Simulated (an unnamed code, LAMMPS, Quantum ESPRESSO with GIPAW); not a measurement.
# P4AlCa6F15O10: from melt to NMR spectrum, part 2 of 3

LAMMPS, the unnamed code and Quantum ESPRESSO with GIPAW; PBE.

So far: Making the glass; DFT relaxation.

### Step 3. Field gradients

Nuclei with spin above ½ feel the field gradient, which sets the width and offset of their lines. It is a ground-state property, so one SCF run gives it.

This step: DFT, PBE, plane waves, PAW, scalar-relativistic, field gradients; PAW set soft_1, on the relaxed atoms.

input.yaml

```yaml
crystal:
  lattice:
    - [7.98111104, -0.28885951, 0.03714107]
    - [-0.28885951, 8.74163282, 0.18523039]
    - [0.03714107, 0.18523039, 7.56761883]
  atoms:
    - { symbol: P, position: [0.64166992, 0.16109404, 0.17718975] }
    - { symbol: P, position: [0.65624724, 0.25307286, 0.56870496] }
[... 28 atom lines left out ...]
    - { symbol: O, position: [0.68142135, 0.17404566, 0.39217987] }
    - { symbol: O, position: [0.16377931, 0.34435318, 0.6129175] }
    - { symbol: O, position: [0.28698123, 0.0840087, 0.71407459] }
    - { symbol: O, position: [0.77656842, 0.06722296, 0.1139687] }
    - { symbol: O, position: [0.7923031, 0.36428839, 0.620045] }
    - { symbol: O, position: [0.46857919, 0.04474729, 0.19345176] }
  symmetry: { detect: false }
kpoints:
  mp_grid: { grid: [2, 2, 2] }
scf:
  occupations: { method: fixed }
hamiltonian:
  xc: pbe
  pseudopotentials: { kind: paw, frozen_core: stored, paw: { folder: soft_1 } }
output:
  forces: true
  stress: true
  efg: { quadrupole_moments_barn: { Al: 0.1466, Ca: -0.0408, O: -0.02558 } }
  write_density: true
  write_potential: true
  elf: true
  volumetric_format: npy
```

Run with:

```
> dft run input.yaml --threads 4 --pin off --max-ram 14336MiB --backend cpu --events-out ev --progress --plain --runs-dir out
```

The log of the run:

```text
[... set-up, SCF cycles and energies left out ...]
--- PAW observables at the nuclei: V_zz in 10²¹ V/m², potentials from the cell's mean, atoms counted from 1 ---
  atom   1  P  V_zz =   -10.200138   η = 0.4484   by run symmetry: not_imposed
            electrostatic potential = -1486.124008 V   contact ρ = none
  atom   2  P  V_zz =    -5.849253   η = 0.4555   by run symmetry: not_imposed
            electrostatic potential = -1484.655161 V   contact ρ = none
  atom   3  P  V_zz =    -9.304715   η = 0.4842   by run symmetry: not_imposed
            electrostatic potential = -1485.721482 V   contact ρ = none
  atom   4  P  V_zz =    -6.728002   η = 0.0886   by run symmetry: not_imposed
            electrostatic potential = -1485.257467 V   contact ρ = none
  atom   5  Al V_zz =    -2.575695   η = 0.3868   by run symmetry: not_imposed   C_q = -9.1303 MHz
            electrostatic potential = -1223.816829 V   contact ρ = none
  atom   6  Ca V_zz =    -3.588999   η = 0.7033   by run symmetry: not_imposed   C_q = +3.5407 MHz
            electrostatic potential = -2211.949001 V   contact ρ = none
  atom   7  Ca V_zz =    -4.080029   η = 0.7967   by run symmetry: not_imposed   C_q = +4.0251 MHz
            electrostatic potential = -2212.174834 V   contact ρ = none
  atom   8  Ca V_zz =    -5.343369   η = 0.7816   by run symmetry: not_imposed   C_q = +5.2714 MHz
            electrostatic potential = -2212.090336 V   contact ρ = none
  atom   9  Ca V_zz =    +5.541160   η = 0.5742   by run symmetry: not_imposed   C_q = -5.4666 MHz
            electrostatic potential = -2212.387404 V   contact ρ = none
  atom  10  Ca V_zz =    -5.278684   η = 0.2903   by run symmetry: not_imposed   C_q = +5.2076 MHz
            electrostatic potential = -2211.655432 V   contact ρ = none
  atom  11  Ca V_zz =    +5.445486   η = 0.5163   by run symmetry: not_imposed   C_q = -5.3722 MHz
            electrostatic potential = -2212.046174 V   contact ρ = none
  atom  12  F  V_zz =    +6.150692   η = 0.4966   by run symmetry: not_imposed
            electrostatic potential = -735.601447 V   contact ρ = none
  atom  13  F  V_zz =    -2.839658   η = 0.5849   by run symmetry: not_imposed
            electrostatic potential = -737.045385 V   contact ρ = none
  atom  14  F  V_zz =   +18.642673   η = 0.0372   by run symmetry: not_imposed
            electrostatic potential = -732.958199 V   contact ρ = none
  atom  15  F  V_zz =    -1.962789   η = 0.3647   by run symmetry: not_imposed
            electrostatic potential = -736.296953 V   contact ρ = none
  atom  16  F  V_zz =   +18.536738   η = 0.0224   by run symmetry: not_imposed
            electrostatic potential = -732.519302 V   contact ρ = none
  atom  17  F  V_zz =    +2.500176   η = 0.5691   by run symmetry: not_imposed
            electrostatic potential = -736.806951 V   contact ρ = none
  atom  18  F  V_zz =    +3.084862   η = 0.8255   by run symmetry: not_imposed
            electrostatic potential = -736.285176 V   contact ρ = none
  atom  19  F  V_zz =    +1.686204   η = 0.8814   by run symmetry: not_imposed
            electrostatic potential = -736.213199 V   contact ρ = none
  atom  20  F  V_zz =    +8.429835   η = 0.2270   by run symmetry: not_imposed
            electrostatic potential = -735.558785 V   contact ρ = none
  atom  21  F  V_zz =    -1.751213   η = 0.6112   by run symmetry: not_imposed
            electrostatic potential = -736.541957 V   contact ρ = none
  atom  22  F  V_zz =    -2.979694   η = 0.3467   by run symmetry: not_imposed
            electrostatic potential = -736.426777 V   contact ρ = none
  atom  23  F  V_zz =    +1.914180   η = 0.6284   by run symmetry: not_imposed
            electrostatic potential = -735.878264 V   contact ρ = none
  atom  24  F  V_zz =    -3.066744   η = 0.8840   by run symmetry: not_imposed
            electrostatic potential = -736.736155 V   contact ρ = none
  atom  25  F  V_zz =    +8.296990   η = 0.3873   by run symmetry: not_imposed
[...]
atom  26  F  V_zz =    +8.432122   η = 0.3307   by run symmetry: not_imposed
[...]
atom  27  O  V_zz =   +15.729736   η = 0.1473   by run symmetry: not_imposed   C_q = -9.7292 MHz
[...]
atom  28  O  V_zz =    +9.119432   η = 0.0852   by run symmetry: not_imposed   C_q = -5.6406 MHz
[...]
atom  29  O  V_zz =   +14.793003   η = 0.4505   by run symmetry: not_imposed   C_q = -9.1498 MHz
            electrostatic potential = -616.285827 V   contact ρ = none
  atom  30  O  V_zz =    +9.109393   η = 0.1352   by run symmetry: not_imposed   C_q = -5.6344 MHz
            electrostatic potential = -618.846451 V   contact ρ = none
  atom  31  O  V_zz =   +15.715224   η = 0.1499   by run symmetry: not_imposed   C_q = -9.7202 MHz
            electrostatic potential = -616.467954 V   contact ρ = none
  atom  32  O  V_zz =   +11.760643   η = 0.2264   by run symmetry: not_imposed   C_q = -7.2742 MHz
            electrostatic potential = -618.103903 V   contact ρ = none
  atom  33  O  V_zz =    +8.882295   η = 0.0865   by run symmetry: not_imposed   C_q = -5.4939 MHz
            electrostatic potential = -618.700915 V   contact ρ = none
  atom  34  O  V_zz =    +9.309058   η = 0.0812   by run symmetry: not_imposed   C_q = -5.7579 MHz
            electrostatic potential = -618.856174 V   contact ρ = none
  atom  35  O  V_zz =   +11.331905   η = 0.1051   by run symmetry: not_imposed   C_q = -7.0090 MHz
            electrostatic potential = -617.759945 V   contact ρ = none
  atom  36  O  V_zz =   +15.580065   η = 0.2376   by run symmetry: not_imposed   C_q = -9.6366 MHz
            electrostatic potential = -616.653120 V   contact ρ = none
--- Band table (eV; the first three rows and the last of 8) ---
[...]
```

Run time: 24 s. Hardware: 4 threads of Arm Neoverse V2, shared host; peak memory 1.9 GiB; 91 s of CPU time.

The largest coupling is 9.7 MHz, on O27 (bridging P-O-P).

### Step 4. The SCF step for GIPAW

gipaw.x reads the ground state of pw.x, so the SCF is repeated there with files that carry the core reconstruction and a tight threshold. One k-point at (¼, ¼, ¼) stands for the zone, which converges faster than Γ at the same cost.

A patched development version of Quantum ESPRESSO. The PAW files were made with ld1.x from the pslibrary 1.0.0 recipes, with GIPAW reconstruction switched on.

scf.in

```
&control
  calculation = 'scf'
  prefix = 'x'
  outdir = './tmp/'
  pseudo_dir = './'
/
&system
  ibrav = 0
  nat = 36
  ntyp = 5
  ecutwfc = 50
  ecutrho = 330
  nbnd = 124
  nosym = .true.
/
&electrons
  conv_thr = 1.0d-09
  mixing_beta = 0.7
  electron_maxstep = 100
/
ATOMIC_SPECIES
  P 30.974 P.pbe-n-kjpaw_psl.1.0.0-gipaw.UPF
  Al 26.982 Al.pbe-n-kjpaw_psl.1.0.0-gipaw.UPF
  Ca 40.078 Ca.pbe-spn-kjpaw_psl.1.0.0-gipaw.UPF
  F 18.998 F.pbe-n-kjpaw_psl.1.0.0-gipaw.UPF
  O 15.999 O.pbe-n-kjpaw_psl.1.0.0-gipaw.UPF
CELL_PARAMETERS angstrom
  7.98111104 -0.28885951 0.03714107
  -0.28885951 8.74163282 0.18523039
  0.03714107 0.18523039 7.56761883
ATOMIC_POSITIONS crystal
  P 0.64166992 0.16109404 0.17718975
  P 0.65624724 0.25307286 0.56870496
  P 0.27773550 0.21804785 0.58913002
  P 0.27783846 0.03753965 0.25323891
  Al 0.99935308 0.51055164 0.65017190
  Ca 0.61934669 0.58534301 1.01824645
  Ca 0.38069050 0.82435533 0.78343224
  Ca 0.11554465 0.61715875 0.11346368
  Ca 0.40280727 0.58233210 0.47212873
  Ca 0.80132904 0.78169025 0.42311583
  Ca 0.89342862 0.92839449 0.87653863
  F 0.85613651 0.65632517 0.69397779
  F 0.27105867 0.46513382 0.26275411
  F 0.19085180 0.11318312 0.09156196
  F 0.13163211 0.82945748 0.92011396
  F 0.64109378 0.11764394 0.70943411
  F 0.90602673 -0.03233129 0.58663248
  F 0.52525007 0.82181431 0.51057216
  F 0.63628870 0.57921426 0.32296689
  F 1.00798027 0.46630428 0.88200163
  F 0.38433269 0.70017435 0.06082947
  F 0.63752404 0.83562971 0.88468837
  F 0.86441684 0.73293418 0.12056567
  F 0.48552637 0.57275085 0.75880327
  F 0.98244826 0.56015388 0.41651993
  F 0.18302382 0.64614589 0.64675339
  O 0.25800445 0.16703686 0.38807888
  O 0.20267408 0.88347638 0.30453844
  O 0.47225373 0.31117638 0.56966288
  O 0.60590050 0.31206429 0.09482006
  O 0.68142135 0.17404566 0.39217987
  O 0.16377931 0.34435318 0.61291750
  O 0.28698123 0.08400870 0.71407459
  O 0.77656842 0.06722296 0.11396870
  O 0.79230310 0.36428839 0.62004500
  O 0.46857919 0.04474729 0.19345176
K_POINTS crystal
  1
  0.25 0.25 0.25 1
```

Run with:

```
> mpirun -np 4 pw.x -in scf.in > scf.out
```

The log of the run:

```text
bravais-lattice index     =            0
     lattice parameter (alat)  =      15.0922  a.u.
     unit-cell volume          =    3556.7494 (a.u.)^3
     number of atoms/cell      =           36
     number of atomic types    =            5
     number of electrons       =       248.00
     number of Kohn-Sham states=          124
     kinetic-energy cutoff     =      50.0000  Ry
     charge density cutoff     =     330.0000  Ry
     scf convergence threshold =      1.0E-09
     mixing beta               =       0.7000
     number of iterations used =            8  plain     mixing
     Exchange-correlation= SLA-PW-PBX-PBC
                           (   1   4   3   4   0   0   0)
[...]
P                 5.00    30.97400     P ( 1.00)
     Al                3.00    26.98200     Al( 1.00)
     Ca               10.00    40.07800     Ca( 1.00)
     F                 7.00    18.99800     F ( 1.00)
     O                 6.00    15.99900     O ( 1.00)

     No symmetry found
[...]
number of k points=     1
[...]
Dense  grid:   360103 G-vectors     FFT dimensions: (  90,  96,  90)

     Smooth grid:   169839 G-vectors     FFT dimensions: (  72,  75,  72)

     Check: negative core charge=   -0.000003

     Initial potential from superposition of free atoms

     starting charge     247.9679, renormalised to     248.0000
     Starting wfcs are  168 randomized atomic wfcs

     Self-consistent Calculation

     iteration #  1     ecut=    50.00 Ry     beta= 0.70
     Davidson diagonalization with overlap
     ethr =  1.00E-02,  avg # of iterations =  2.0

     total energy              =   -2368.12875812 Ry
     estimated scf accuracy    <       8.80765711 Ry

     iteration #  2     ecut=    50.00 Ry     beta= 0.70
     Davidson diagonalization with overlap
     ethr =  3.55E-03,  avg # of iterations =  7.0

     total energy              =   -2372.44238813 Ry
     estimated scf accuracy    <      10.29314799 Ry

     iteration #  3     ecut=    50.00 Ry     beta= 0.70
     Davidson diagonalization with overlap
     ethr =  3.55E-03,  avg # of iterations =  2.0

     total energy              =   -2373.00179423 Ry
     estimated scf accuracy    <       1.83572325 Ry

     iteration #  4     ecut=    50.00 Ry     beta= 0.70
     Davidson diagonalization with overlap
     ethr =  7.40E-04,  avg # of iterations =  6.0

     total energy              =   -2373.97984169 Ry
     estimated scf accuracy    <       0.19106396 Ry

     iteration #  5     ecut=    50.00 Ry     beta= 0.70
     Davidson diagonalization with overlap
     ethr =  7.70E-05,  avg # of iterations =  6.0

     total energy              =   -2374.08415009 Ry
     estimated scf accuracy    <       0.15039584 Ry

     iteration #  6     ecut=    50.00 Ry     beta= 0.70
     Davidson diagonalization with overlap
     ethr =  6.06E-05,  avg # of iterations =  1.0

     total energy              =   -2374.06121111 Ry
     estimated scf accuracy    <       0.10179755 Ry

[...]
total energy              =   -2374.06790518 Ry
[...]
iteration # 26     ecut=    50.00 Ry     beta= 0.70
     Davidson diagonalization with overlap
     ethr =  1.91E-11,  avg # of iterations =  6.0

     total energy              =   -2374.06790521 Ry
     estimated scf accuracy    <          3.2E-09 Ry

     iteration # 27     ecut=    50.00 Ry     beta= 0.70
     Davidson diagonalization with overlap
     ethr =  1.28E-12,  avg # of iterations =  7.0

     total energy              =   -2374.06790521 Ry
     estimated scf accuracy    <          8.5E-09 Ry

     iteration # 28     ecut=    50.00 Ry     beta= 0.70
     Davidson diagonalization with overlap
     ethr =  1.28E-12,  avg # of iterations =  5.0

     End of self-consistent calculation
     [one-electron energies left out]

!    total energy              =   -2374.06790521 Ry
     total all-electron energy =    -15893.150222 Ry
     estimated scf accuracy    <          5.7E-10 Ry

     The total energy is the sum of the following terms:
     one-electron contribution =    -897.05493663 Ry
     hartree contribution      =     577.74097207 Ry
     xc contribution           =    -314.29092967 Ry
     ewald contribution        =    -914.54975115 Ry
     one-center paw contrib.   =    -825.91325984 Ry

     convergence has been achieved in  28 iterations
[...]
JOB DONE.
```

(Continued in part 3 of 3.)

[Banner, clock, file and message-heading lines were taken out of the pw.x and gipaw.x logs.]

[Logs are printed without paths, hosts, clocks, repeated set-up lines and the standing remarks that a program may print on its own settings, such as how far it seeks lower states.]

[Hosts, paths, dates, database ids (printed as entryN), source tags and the programs' standing remarks are cut or masked in the printed files.]

[Where a shifted k mesh is named, it is that of the shielding runs; field gradients and relaxations by the unnamed code can have run on the unshifted mesh.]

[This study's Quantum ESPRESSO runs used a patched development version (8.0dev).]
